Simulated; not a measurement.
# Calculated records

ZnIn2 (built on the sites of a database entry of MgB2): relaxing the cell for a phonon run. It takes space group P6/mmm (No. 191, hexagonal). The conventional cell has a = 5.149 Å, b = 5.149 Å, c = 2.990 Å, α = 90.00°, β = 90.00°, γ = 120.00°. Nearest to Zn lie 2 Zn at 2.99 Å and 12 In at 3.33 Å. Nearest to In lie 5 In at 2.97 to 2.99 Å and 6 Zn at 3.33 Å. Farther neighbours are not listed. The calculation used DFT PBEsol, scalar-relativistic, plane waves, norm-conserving pseudopotentials, with cutoff 1142.88 eV, 12×12×16 k-mesh, Methfessel-Paxton occupations, smearing width 0.2 eV in one of its runs. The space group after relaxation (within 0.01 Å) is P6/mmm, the lattice constant a is 5.149 Å and the lattice constant b is 5.149 Å. The lattice constant c is 2.990 Å and the volume per atom is 22.9 Å³. It took 4 runs, 92 s in all on 8 threads of Arm Neoverse V2, shared host (the runs of this entry). The forces vanish by symmetry and the pressure is 0.002 GPa, within the tolerances set. The cell now holds 22.89 Å³/atom. The relaxation keeps the symmetry of its start, so it says nothing on stability against lower symmetry. The structure was built from a prototype and need not be the compound's stable phase. The starting cell was built on a prototype and not taken from a measurement, so the phase need not exist.

[Hosts, paths, dates, database ids (printed as entryN), source tags and the programs' standing remarks are cut or masked in the printed files.]
